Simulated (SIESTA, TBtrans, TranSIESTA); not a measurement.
# Transport through Ga chain with two Cl atoms in line (relaxed at zero bias, lead layers held), part 2 of 5

Wanted: T(E) and the current-voltage curve of Ga chain with two Cl atoms in line (relaxed at zero bias, lead layers held). The current runs along the third cell vector; the first and last atoms are layers of the leads.

SIESTA 5.4.2, TranSIESTA 5.4.2 and TBtrans 5.4.2; PBE, numerical atomic orbitals (DZP), PseudoDojo norm-conserving files converted to PSML; Green functions with half-infinite leads (the session's first sound run).

So far. Step 2 (Relaxation with the leads held): The path lists 10 of the run's 11 geometries; the energy of the last one is missing from the table. From the first geometry to the last the energy changes by -3.04 eV. Step 3 (Bulk run of the lead): SIESTA lists orbital radii in bohr. The longest on the lead's atoms, 7.97 bohr, is 4.22 Å, so two such orbitals overlap up to 8.43 Å; the nearest atoms of layers two apart are 10.20 Å apart.

### Step 4. Self-consistent junction, 0 V

This step: PBE, numerical atomic orbitals (DZP), PseudoDojo norm-conserving files converted to PSML; open system by non-equilibrium Green functions (TranSIESTA 5.4.2).

System of this step: Ga chain with two Cl atoms in line as built, then relaxed. The cell holds 12 atoms: 10 Ga and 2 Cl. Cell: a = 9.000 Å, b = 9.000 Å, c = 29.137 Å, α = 90.0°, β = 90.0°, γ = 90.0°. Regions: left electrode layer, 3 atoms (3 Ga); scattering region, 6 atoms (4 Ga and 2 Cl); right electrode layer, 3 atoms (3 Ga). Vacuum lies along a and b. The structure's axis is c.

The scattering region is made self-consistent with the leads attached; the density comes from a contour in the complex plane, and the charge is free to flow in or out.

The input, DEV.fdf:

```
SystemLabel DEV
NumberOfAtoms 12
NumberOfSpecies 2
%block ChemicalSpeciesLabel
  1 31 Ga
  2 17 Cl
%endblock ChemicalSpeciesLabel
LatticeConstant 1.0 Ang
%block LatticeVectors
  9.000000 0.000000 0.000000
  0.000000 9.000000 0.000000
  0.000000 0.000000 29.137000
%endblock LatticeVectors
AtomicCoordinatesFormat Ang
%block AtomicCoordinatesAndAtomicSpecies
  4.500000 4.500000 1.275000 1
  4.500000 4.500000 3.825000 1
  4.500000 4.500000 6.375000 1
  4.500000 4.500000 8.686779 1
  4.500000 4.500000 11.036474 1
  4.500000 4.500000 13.172772 2
  4.500000 4.500000 15.964183 2
  4.500000 4.500000 18.100486 1
  4.500000 4.500000 20.450202 1
  4.500000 4.500000 22.762000 1
  4.500000 4.500000 25.312000 1
  4.500000 4.500000 27.862000 1
%endblock AtomicCoordinatesAndAtomicSpecies
XC.Functional GGA
XC.Authors PBE
PAO.BasisSize DZP
PAO.EnergyShift 0.01 Ry
PAO.SplitNorm 0.15
Mesh.Cutoff 250 Ry
ElectronicTemperature 300 K
Spin non-polarized
MaxSCFIterations 200
SCF.MustConverge true
SCF.DM.Tolerance 0.002
SCF.H.Tolerance 0.03 eV
TS.SCF.DM.Tolerance 0.0001
TS.SCF.H.Tolerance 2.205e-04 Ry
SCF.Mixer.Method Pulay
SCF.Mixer.Weight 0.1
SCF.Mixer.History 10
WriteMullikenPop 1
%block kgrid.MonkhorstPack
  1 0 0 0.0
  0 1 0 0.0
  0 0 6 0.0
%endblock kgrid.MonkhorstPack
%block TS.Elecs
  Left
  Right
%endblock TS.Elecs
%block TS.Elec.Left
  HS ELEC.TSHS
  DM-init bulk
  chemical-potential Left
  semi-inf-direction -A3
  electrode-position 1
  bulk true
  Eta 0.0001 eV
  Out-of-core true
  tbt.Out-of-core false
%endblock TS.Elec.Left
%block TS.Elec.Right
  HS ELEC.TSHS
  DM-init bulk
  chemical-potential Right
  semi-inf-direction +A3
  electrode-position end -1
  bulk true
  Eta 0.0001 eV
  Out-of-core true
  tbt.Out-of-core false
%endblock TS.Elec.Right
%block TS.ChemPots
  Left
  Right
%endblock TS.ChemPots
%block TS.ChemPot.Left
  mu V/2
  contour.eq
    begin
      C-Left
      T-Left
    end
%endblock TS.ChemPot.Left
%block TS.Contour.C-Left
  part circle
  from -40.0 eV + V/2 to -10 kT + V/2
  points 25
  method g-legendre
%endblock TS.Contour.C-Left
%block TS.Contour.T-Left
  part tail
  from prev to inf
  points 10
  method g-fermi
%endblock TS.Contour.T-Left
%block TS.ChemPot.Right
  mu -V/2
  contour.eq
    begin
      C-Right
      T-Right
    end
%endblock TS.ChemPot.Right
%block TS.Contour.C-Right
  part circle
  from -40.0 eV - V/2 to -10 kT - V/2
  points 25
  method g-legendre
%endblock TS.Contour.C-Right
%block TS.Contour.T-Right
  part tail
  from prev to inf
  points 10
  method g-fermi
%endblock TS.Contour.T-Right
TS.Elecs.Neglect.Principal true
TS.Contours.Eq.Pole 2.5 eV
%block TS.Contours.nEq
  neq
%endblock TS.Contours.nEq
%block TS.Contour.nEq.neq
  part line
  from -|V|/2 - 5 kT to |V|/2 + 5 kT
  delta 0.02 eV
  method mid-rule
%endblock TS.Contour.nEq.neq
SaveElectrostaticPotential true
DM.UseSaveDM true
SolutionMethod transiesta
TS.Voltage 0 eV
TS.SCF.dQ.Converge false
TS.Contours.nEq.Eta 0.005 eV
```

Started as:

```sh
$ OMP_NUM_THREADS=1 mpirun -n 2 siesta DEV.fdf > main.scf0.out
```

The log of the run:

```text
[set-up: chosen lines alone; mixer, timer, moment and ruler lines and repeats of a warning are left out throughout]
                           *  WELCOME TO SIESTA  *
reinit: Reading from file DEV.fdf
reinit: System Label: DEV
Semicore shell(s) with 10 electrons included in the valence for Ga
# WARNING: This information might be incomplete!
siesta: System type = chain
initatomlists: Number of atoms, orbitals, and projectors:     12   206   216
redata: Spin configuration                          = none
redata: Mesh Cutoff                                 =   250.0000 Ry
redata: Max. number of SCF Iter                     =      200
Total number of electrons:   144.000000
siesta: k-grid: Number of k-points = 4
ts: Voltage                                         =    0.0000 Volts
ts: Electronic temperature                          =  300.000000 K
ts: Solution method                                 =    BTD
ts:           >> Electrodes <<
ts: >> Left
ts:   Semi-infinite direction for electrode         = negative wrt. E3
ts:   Chemical shift                                =    0.000000 eV
ts:   Electronic temperature                        =  300.000000 K
ts:   Bulk H, S in electrode region                 =    T
ts: >> Right
ts:   Semi-infinite direction for electrode         = positive wrt. E3
ts:   Chemical shift                                =    0.000000 eV
ts:   Electronic temperature                        =  300.000000 K
ts:   Bulk H, S in electrode region                 =    T
ts:            >> Residual contour <<
ts:    Number of poles                              =   16
ts:          >> Equilibrium contour <<
 Left principal cell is extending out with 64 elements:
    Atom 3 connects with atom 1
    Orbital 52 connects with orbital 16
    Hamiltonian value: |H(52,124)|@R=2 =  0.653E-10 eV
    Overlap          :  S(52,124)|@R=2 =   0.00
 Right principal cell is extending out with 64 elements:
    Atom 1 connects with atom 3
    Orbital 16 connects with orbital 52
    Hamiltonian value: |H(16,214)|@R=-2 =  0.653E-10 eV
    Overlap          :  S(16,214)|@R=-2 =   0.00
Attempting to read DM, EDM from TSDE file... Failed...
Attempting to read DM from file... Failed...
transiesta: Initialization run using siesta
InitMesh: MESH = 90 x 90 x 288 = 2332800
InitMesh: Mesh cutoff (required, used) =   250.000   270.021 Ry
[...]
iscf     Eharris(eV)        E_KS(eV)     FreeEng(eV)     dDmax    Ef(eV) dHmax(eV)
   scf:    1   -21669.463991   -21672.583818   -21672.585230  1.215273 -3.385267  6.134804
   scf:    2   -21626.168330   -21662.753239   -21662.777056  0.272702 -3.020057 20.830522
   scf:    3   -21680.904261   -21675.981322   -21676.002754  0.133029 -3.275886  7.480132
   scf:    4   -21677.248383   -21676.756420   -21676.778413  0.022218 -3.363169  4.175337
   scf:    5   -21673.559244   -21675.638760   -21675.659333  0.070123 -3.535784  6.183323
   scf:    6   -21677.547145   -21676.979789   -21676.999915  0.033208 -3.590857  2.715976
   scf:    7   -21611.438284   -21656.105348   -21656.108185  0.165992 -3.851829 21.946570
   scf:    8   -21682.865393   -21676.140694   -21676.152166  0.109065 -3.733863  4.434690
   scf:    9   -21677.427744   -21676.922025   -21676.938776  0.026266 -3.707877  2.119762
   scf:   10   -21676.293194   -21676.638771   -21676.655327  0.007581 -3.719360  3.391531
   scf:   11   -21677.197357   -21677.139627   -21677.161097  0.030006 -3.683536  0.525072
   scf:   12   -21677.152743   -21677.147470   -21677.167840  0.002814 -3.685068  0.488795
   scf:   13   -21677.160996   -21677.156865   -21677.176016  0.003479 -3.682531  0.222333
   scf:   14   -21677.155656   -21677.157784   -21677.177688  0.003100 -3.678348  0.093261
   scf:   15   -21677.155472   -21677.157024   -21677.176930  0.000911 -3.676352  0.163856
   scf:   16   -21677.159170   -21677.158948   -21677.178158  0.002345 -3.676267  0.033919
   scf:   17   -21677.158653   -21677.158851   -21677.178256  0.000571 -3.676310  0.004219
SCF Convergence by DM+H criterion
max |DM_out - DM_in|         :     0.0005712033
max |H_out - H_in|      (eV) :     0.0042192033
SCF cycle converged after 17 iterations
[...]
*  WELCOME TO TRANSIESTA  *
[...]
transiesta: Initializing bulk DM in electrodes.
[...]
transiesta: Charge distribution, target =    144.00000
Total charge                  [Q]  :    144.20114
Device                        [D]  :     64.98628
Left                          [E1] :    38.18176
Left                 / device [C1] :     1.01656
Right                         [E2] :    38.18176
Right                / device [C2] :     1.01654
Other                         [O]  :      0.81824
Excess charge                [dQ]  :  2.01142E-01
ts-q:         D        E1        C1        E2        C2         dQ
ts-q:    65.663    38.182     0.909    38.182     0.908  0.662E+00
[...]
iscf     Eharris(eV)        E_KS(eV)     FreeEng(eV)     dDmax    Ef(eV) dHmax(eV)
ts-scf:    1   -25693.581203   -25691.064005   -25691.064005  0.265884 -3.676310  2.709224
ts-q:    64.036    38.182     0.577    38.182     0.582 -0.162E+01
ts-scf:    2   -25656.453193   -25677.941392   -25677.941392  0.191049 -3.676310  5.891315
ts-q:    65.204    38.182     0.839    38.182     0.838  0.630E-01
ts-scf:    3   -25696.243227   -25688.114697   -25688.114697  0.151065 -3.676310  0.484901
ts-q:    65.140    38.182     0.851    38.182     0.858  0.312E-01
ts-scf:    4   -25687.738883   -25687.930259   -25687.930259  0.026499 -3.676310  0.299150
ts-q:    65.130    38.182     0.882    38.182     0.858  0.518E-01
ts-scf:    5   -25688.018908   -25687.988080   -25687.988080  0.027070 -3.676310  0.590921
ts-q:    65.111    38.182     0.910    38.182     0.910  0.112E+00
ts-scf:    6   -25688.372376   -25688.193583   -25688.193583  0.053268 -3.676310  0.218351
ts-q:    65.088    38.182     0.920    38.182     0.919  0.109E+00
ts-scf:    7   -25688.000786   -25688.098408   -25688.098408  0.015971 -3.676310  0.135952
ts-q:    65.076    38.182     0.904    38.182     0.904  0.657E-01
ts-scf:    8   -25686.979509   -25687.543524   -25687.543524  0.018636 -3.676310  0.221969
ts-q:    65.106    38.182     0.924    38.182     0.924  0.135E+00
ts-scf:    9   -25688.813278   -25688.185829   -25688.185829  0.018342 -3.676310  0.182287
ts-q:    65.099    38.182     0.924    38.182     0.924  0.130E+00
ts-scf:   10   -25688.191185   -25688.188685   -25688.188685  0.002194 -3.676310  0.193768
ts-q:    65.085    38.182     0.912    38.182     0.912  0.903E-01
ts-scf:   11   -25687.388657   -25687.790981   -25687.790981  0.011664 -3.676310  0.060914
ts-q:    65.085    38.182     0.913    38.182     0.913  0.919E-01
ts-scf:   12   -25687.823833   -25687.807428   -25687.807428  0.001154 -3.676310  0.052269
ts-q:    65.087    38.182     0.914    38.182     0.914  0.971E-01
ts-scf:   13   -25687.906450   -25687.857039   -25687.857039  0.001521 -3.676310  0.020182
ts-q:    65.089    38.182     0.915    38.182     0.915  0.100E+00
ts-scf:   14   -25687.916981   -25687.887058   -25687.887058  0.000932 -3.676310  0.001041
ts-q:    65.089    38.182     0.915    38.182     0.915  0.100E+00
ts-scf:   15   -25687.889642   -25687.888352   -25687.888352  0.000068 -3.676310  0.000201
SCF Convergence by DM+H criterion
max |DM_out - DM_in|         :     0.0000679686
max |H_out - H_in|      (eV) :     0.0002013999
     Q(TS) - Q(dev)          :     0.1003424315
SCF cycle converged after 15 iterations
[...]
siesta: E_KS(eV) =           -21679.5241
[...]
Max    1.038259    constrained
[...]
Max    1.038259    constrained
[...]
transiesta: Charge distribution, target =    144.00000
Total charge                  [Q]  :    144.10034
Device                        [D]  :     65.08885
Left                          [E1] :    38.18176
Left                 / device [C1] :     0.91487
Right                         [E2] :    38.18176
Right                / device [C2] :     0.91486
Other                         [O]  :      0.81824
Excess charge                [dQ]  :  1.00342E-01
[...]
siesta: Final energy (eV):
siesta:  Band Struct. =   -2212.494551
siesta:       Kinetic =   17434.662989
siesta:       Hartree =   16504.661207
siesta:         Edftu =       0.000000
siesta:       Eso     =       0.000000
siesta:    Ext. field =       0.000000
siesta:         Exch. =   -5624.645533
siesta:         Corr. =    -310.142117
siesta:     Bulk bias =       0.000000
siesta:   Exch.-corr. =   -5934.787650
siesta:  Ion-electron =  -48784.191972
siesta:       Ion-ion =    -899.868632
siesta:       Ekinion =       0.000000
siesta: D3 dispersion =       0.000000
siesta:         Total =  -21679.524058
ts:         E-dN  =       0.000000
ts:     Band Stru =   -1006.848308
ts:       Kinetic =    7160.627116
ts:      Ion-elec =  -42518.520393
ts:         Total =  -25687.888352
siesta:         Fermi =      -3.676310
siesta: Atomic forces (eV/Ang):
siesta:      1   -0.000000    0.000000   -0.017420
siesta:      2   -0.000000   -0.000000   -0.120899
siesta:      3    0.000000    0.000000    0.149754
siesta:      4    0.000000    0.000000   -1.038259
siesta:      5   -0.000000   -0.000000    0.096699
siesta:      6    0.000000    0.000000    0.105782
siesta:      7   -0.000000    0.000000   -0.105774
siesta:      8   -0.000000    0.000000   -0.096773
siesta:      9    0.000000    0.000000    1.038174
siesta:     10    0.000000   -0.000000   -0.149744
siesta:     11    0.000000    0.000000    0.120902
siesta:     12    0.000000    0.000000    0.017428
siesta: ----------------------------------------
siesta:    Tot   -0.000000    0.000000   -0.000130
[...]
WARNING: BASIS_ENTHALPY and BASIS_HARRIS_ENTHALPY files are deprecated. They will be removed in future releases.
[...]
Mulliken Atomic Populations:
Atom #   charge [q] valence [e]  Species
     1     0.000008   12.999992  Ga
     2     0.002290   12.997710  Ga
     3    -0.050613   13.050613  Ga
     4    -0.160237   13.160237  Ga
     5     0.109999   12.890001  Ga
     6     0.048385    6.951615  Cl
     7     0.048381    6.951619  Cl
     8     0.109997   12.890003  Ga
     9    -0.160239   13.160239  Ga
    10    -0.050610   13.050610  Ga
    11     0.002290   12.997710  Ga
    12     0.000008   12.999992  Ga
--------------------
 Total    -0.100342
[...]
dhscf: Vacuum level (max, mean) =    0.239318    0.054079 eV
[...]
Job completed
Job completed
```

Elapsed: 44 s, on 2 MPI ranks of Arm Neoverse V2, shared host; peak memory 0.73 GiB.

This step gave:

```
orbitals                         : 206
excess charge of the open region : 0.1 e
```

The open region is not held to a fixed charge; it ends 0.1 electron over neutrality, which is much: levels can be shifted.

(Part 2 of 5 ends here.)

[Logs are printed without paths, hosts, clocks, repeated set-up lines and the standing remarks that a program may print on its own settings, such as how far it seeks lower states.]

[Hosts, paths, dates, database ids (printed as entryN), source tags and the programs' standing remarks are cut or masked in the printed files.]

[The hand estimate by Mott's formula is printed only where it lies within 25 % of the full integral.]
